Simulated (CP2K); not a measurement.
# Core excitations of chloroallene, part 3 of 3

Wanted: line positions and strengths at the Cl L₂,₃ and C K edges of chloroallene.

CP2K 2026.2; core excitations of chloroallene by linear-response TDDFT with core-valence separation.

So far. Step 6 (GW2X correction, C K edge): Against PBEh(45%) in aug-pc-1, the leading lines move by +5.80 eV (C1, to 286.74), +5.46 eV (C2, to 286.54) and +5.28 eV (C3, to 287.95). Step 7 (Another functional, Cl L₂,₃ edge): The lowest line over the strength cut lies at 201.84 eV, against 198.69 eV (PBEh(45%), aug-pc-1).

## 9. GW2X on another functional, Cl L₂,₃ edge

Level of this step: core excitations by linear-response TDDFT with core-valence separation, all-electron GAPW, PBEh(60%), GW2X correction of the core level, spin-orbit coupling (CP2K).

Changed: functional from PBEh(45%) to PBEh(60%) and GW2X switched on. The orbitals of the earlier run with this functional and basis are copied in, so most of the SCF is skipped.

Contents of run.inp:

```
&GLOBAL
  PROJECT mol
  RUN_TYPE ENERGY
  PRINT_LEVEL LOW
  PREFERRED_DIAG_LIBRARY SCALAPACK
&END GLOBAL
&FORCE_EVAL
  &DFT
    BASIS_SET_FILE_NAME EMSL_BASIS_SETS
    POTENTIAL_FILE_NAME POTENTIAL
    AUTO_BASIS RI_XAS MEDIUM
    CHARGE 0
    &MGRID
      CUTOFF 300
      REL_CUTOFF 50
      NGRIDS 5
    &END MGRID
    &QS
      METHOD GAPW
    &END QS
    &POISSON
      PERIODIC NONE
      PSOLVER WAVELET
    &END POISSON
    &SCF
      SCF_GUESS RESTART
      EPS_SCF 1.0E-07
      MAX_SCF 60
    &END SCF
    &RELATIVISTIC
      METHOD ZORA
      ZORA_TYPE MP
      TRANSFORMATION ATOM
    &END RELATIVISTIC
    &XC
      &XC_FUNCTIONAL
        &HYB_GGA_XC_PBEH
          _BETA 0.60
        &END HYB_GGA_XC_PBEH
      &END XC_FUNCTIONAL
      &HF
        FRACTION 0.6
        &MEMORY
          MAX_MEMORY 4800
        &END MEMORY
      &END HF
    &END XC
    &XAS_TDP
      &DONOR_STATES
        DEFINE_EXCITED BY_INDEX
        ATOM_LIST 4
        STATE_TYPES 2p
        N_SEARCH 8
        LOCALIZE
      &END DONOR_STATES
      TAMM_DANCOFF T
      N_EXCITED 16
      EXCITATIONS RCS_SINGLET
      EXCITATIONS RCS_TRIPLET
      SOC
      GRID Cl 150 200
      &KERNEL
        RI_REGION 3
        &XC_FUNCTIONAL
          &HYB_GGA_XC_PBEH
            _BETA 0.60
          &END HYB_GGA_XC_PBEH
        &END XC_FUNCTIONAL
        &EXACT_EXCHANGE
          FRACTION 0.6
        &END EXACT_EXCHANGE
      &END KERNEL
      &GW2X
      &END GW2X
    &END XAS_TDP
    &LOCALIZE
    &END LOCALIZE
  &END DFT
  &SUBSYS
    &CELL
      ABC 13 13 13
      PERIODIC NONE
    &END CELL
    &TOPOLOGY
      &CENTER_COORDINATES
      &END CENTER_COORDINATES
    &END TOPOLOGY
    &COORD
      C    -1.369794    0.023191    0.039387
      C    -0.064852   -0.063344   -0.012532
      C     1.237471   -0.169302   -0.068102
      Cl    2.312590    1.185711    0.204050
      H    -1.959868    0.264107   -0.848057
      H    -1.912883   -0.140022    0.973386
      H     1.757336   -1.100341   -0.288133
    &END COORD
    &KIND C
      BASIS_SET aug-pc-1
      POTENTIAL ALL
    &END KIND
    &KIND Cl
      BASIS_SET aug-pc-1
      POTENTIAL ALL
    &END KIND
    &KIND H
      BASIS_SET aug-pc-1
      POTENTIAL ALL
    &END KIND
  &END SUBSYS
&END FORCE_EVAL
```

Run with:

```sh
$ OMP_NUM_THREADS=2 cp2k.psmp -i run.inp -o run.out
```

Numbers of over 12 decimals in the logs are rounded to 6 here.

Log:

```text
 [... SCF ...]
 Total energy:                                              -578.086153
 [...]
  # Start of calculations for donor state of type 2p for atom   4 of kind Cl
    The following localized MO(s) have been associated with the donor state(s)
    based on the overlap with the components of a minimal STO basis:
                                             Spin   MO index     overlap(sum)
                                                1          6          1.53913
[...]
First SOC XAS excitation energy (eV):                    200.883019
    Ionization potentials for XPS (GW2X + SOC):              208.545472
                                                             207.079836
                                                             206.943421
  !===========================================================================!
  !     End of TDDFPT driven X-rays absorption spectroscopy calculations      !
  !===========================================================================!
 ENERGY| Total FORCE_EVAL ( QS ) energy [hartree]           -576.821602
```

It took 13 s on 2 threads of Arm Neoverse V2, shared host; peak memory 1.4 GiB; 21 s of CPU time.

The closing ENERGY line (-576.822 Ha) differs from the SCF total energy (-578.086 Ha); it is printed after the GW2X step and isn't used here.

The lowest line over the strength cut lies at 201.11 eV, against 198.69 eV (PBEh(45%), aug-pc-1).

Core ionisation energies at this level: Cl4 206.94/207.08/208.55 eV; the 2p½ level lies 1.53 eV above the 2p3/2 pair.

## 10. Another basis, C K edge

Changed: basis from aug-pc-1 to pc-1.

Contents of run.inp:

```
&GLOBAL
  PROJECT mol
  RUN_TYPE ENERGY
  PRINT_LEVEL LOW
  PREFERRED_DIAG_LIBRARY SCALAPACK
&END GLOBAL
&FORCE_EVAL
  &DFT
    BASIS_SET_FILE_NAME EMSL_BASIS_SETS
    POTENTIAL_FILE_NAME POTENTIAL
    AUTO_BASIS RI_XAS MEDIUM
    CHARGE 0
    &MGRID
      CUTOFF 300
      REL_CUTOFF 50
      NGRIDS 5
    &END MGRID
    &QS
      METHOD GAPW
    &END QS
    &POISSON
      PERIODIC NONE
      PSOLVER WAVELET
    &END POISSON
    &SCF
      SCF_GUESS ATOMIC
      EPS_SCF 1.0E-07
      MAX_SCF 60
    &END SCF
    &XC
      &XC_FUNCTIONAL
        &HYB_GGA_XC_PBEH
          _BETA 0.45
        &END HYB_GGA_XC_PBEH
      &END XC_FUNCTIONAL
      &HF
        FRACTION 0.45
        &MEMORY
          MAX_MEMORY 4800
        &END MEMORY
      &END HF
    &END XC
    &XAS_TDP
      &DONOR_STATES
        DEFINE_EXCITED BY_INDEX
        ATOM_LIST 1 2 3
        STATE_TYPES 1s 1s 1s
        N_SEARCH 8
        LOCALIZE
      &END DONOR_STATES
      TAMM_DANCOFF T
      N_EXCITED 30
      GRID C 150 200
      &KERNEL
        RI_REGION 3
        &XC_FUNCTIONAL
          &HYB_GGA_XC_PBEH
            _BETA 0.45
          &END HYB_GGA_XC_PBEH
        &END XC_FUNCTIONAL
        &EXACT_EXCHANGE
          FRACTION 0.45
        &END EXACT_EXCHANGE
      &END KERNEL
    &END XAS_TDP
    &LOCALIZE
    &END LOCALIZE
  &END DFT
  &SUBSYS
    &CELL
      ABC 13 13 13
      PERIODIC NONE
    &END CELL
    &TOPOLOGY
      &CENTER_COORDINATES
      &END CENTER_COORDINATES
    &END TOPOLOGY
    &COORD
      C    -1.369794    0.023191    0.039387
      C    -0.064852   -0.063344   -0.012532
      C     1.237471   -0.169302   -0.068102
      Cl    2.312590    1.185711    0.204050
      H    -1.959868    0.264107   -0.848057
      H    -1.912883   -0.140022    0.973386
      H     1.757336   -1.100341   -0.288133
    &END COORD
    &KIND C
      BASIS_SET pc-1
      POTENTIAL ALL
    &END KIND
    &KIND Cl
      BASIS_SET pc-1
      POTENTIAL ALL
    &END KIND
    &KIND H
      BASIS_SET pc-1
      POTENTIAL ALL
    &END KIND
  &END SUBSYS
&END FORCE_EVAL
```

Log:

```text
 [... SCF ...]
 Total energy:                                              -575.964075
 [...]
  # Start of calculations for donor state of type 1s for atom   2 of kind C
    The following localized MO(s) have been associated with the donor state(s)
    based on the overlap with the components of a minimal STO basis:
                                             Spin   MO index     overlap(sum)
                                                1          3          0.99770
[...]
Mulliken population analysis retricted to the associated MO(s) yields:
                                                  Spin  MO index     charge
                                                     1         4      0.997
    Calculations done:
    First singlet XAS excitation energy (eV):                280.870079
  !===========================================================================!
  !     End of TDDFPT driven X-rays absorption spectroscopy calculations      !
  !===========================================================================!
 ENERGY| Total FORCE_EVAL ( QS ) energy [hartree]           -575.964075
```

Run time: 31 s. Hardware: 2 threads; peak memory 1.2 GiB.

Against PBEh(45%) in aug-pc-1, the leading lines move by -0.07 eV (C1, to 280.87), -0.09 eV (C2, to 280.99) and -0.12 eV (C3, to 282.55).

```
                      atom  energy (eV)  states  strength, one atom
  C1 (bonded to C and 2 H)       280.87       1              0.0518
                                 283.52       1              0.0040
                                 285.16       1              0.0074
                                 286.55       1              0.0392
        C2 (bonded to 2 C)       280.99       1              0.0519
                                 281.39       1              0.0591
                                 285.81       1              0.0040
                                 286.78       1              0.0040
C3 (bonded to C, Cl and H)       282.55       1              0.0531
                                 282.99       1              0.0337
                                 285.55       1              0.0120
                                 287.32       1              0.0375
```

## 11. The Cl L₂,₃ edge level by level

```
           level  exact exchange (%)  Cl4 (eV)
       PBEh(45%)                  45     198.7
       PBEh(60%)                  60     201.8
PBEh(45%) + GW2X                  45     202.3
PBEh(60%) + GW2X                  60     201.1
```

First maxima of the broadened partial spectra.

## 12. The C K edge level by level

```
           level  exact exchange (%)  C1 (eV)  C2 (eV)  C3 (eV)
             PBE                   0   268.12   268.21  270.01*
       PBEh(45%)                  45   280.94   281.08   282.67
PBEh(45%) + GW2X                  45   286.74   286.54   287.95
```

Leading lines; a star marks one with a weaker line over the strength cut below it.

## 13. Outcome

- C 1s ionisation energy, PBEh(45%) + GW2X: C1 292.35, C2 292.26 and C3 292.95 eV
- Cl L₂,₃ edge, leading lines, PBEh(45%) + GW2X: Cl4 202.32 eV
- C K edge, leading lines, PBEh(45%) + GW2X: C1 286.74 eV, C2 286.54 eV and C3 287.95 eV

At the C K edge the leading line of C1 moves from 268.1 eV (PBE) to 280.9 eV (PBEh(45%)); with GW2X it lies at 286.7 eV (PBEh(45%)). At PBEh(45%) + GW2X the leading lines run from C2 (bonded to 2 C) to C3 (bonded to C, Cl and H) over 1.41 eV. Lines are vertical, at one geometry, with no vibrational structure. GW2X ionisation energies and lines can be off by 1 to 2 eV either way, and a good line position may hide errors that cancel. Rydberg lines, and the discretised continuum above threshold, depend on the basis and the box.

[Banner, clock and machine lines of the logs are left out without a mark of their own.]

[Logs are printed without paths, hosts, clocks, repeated set-up lines and the standing remarks that a program may print on its own settings, such as how far it seeks lower states.]

[Hosts, paths, dates, database ids (printed as entryN), source tags and the programs' standing remarks are cut or masked in the printed files.]
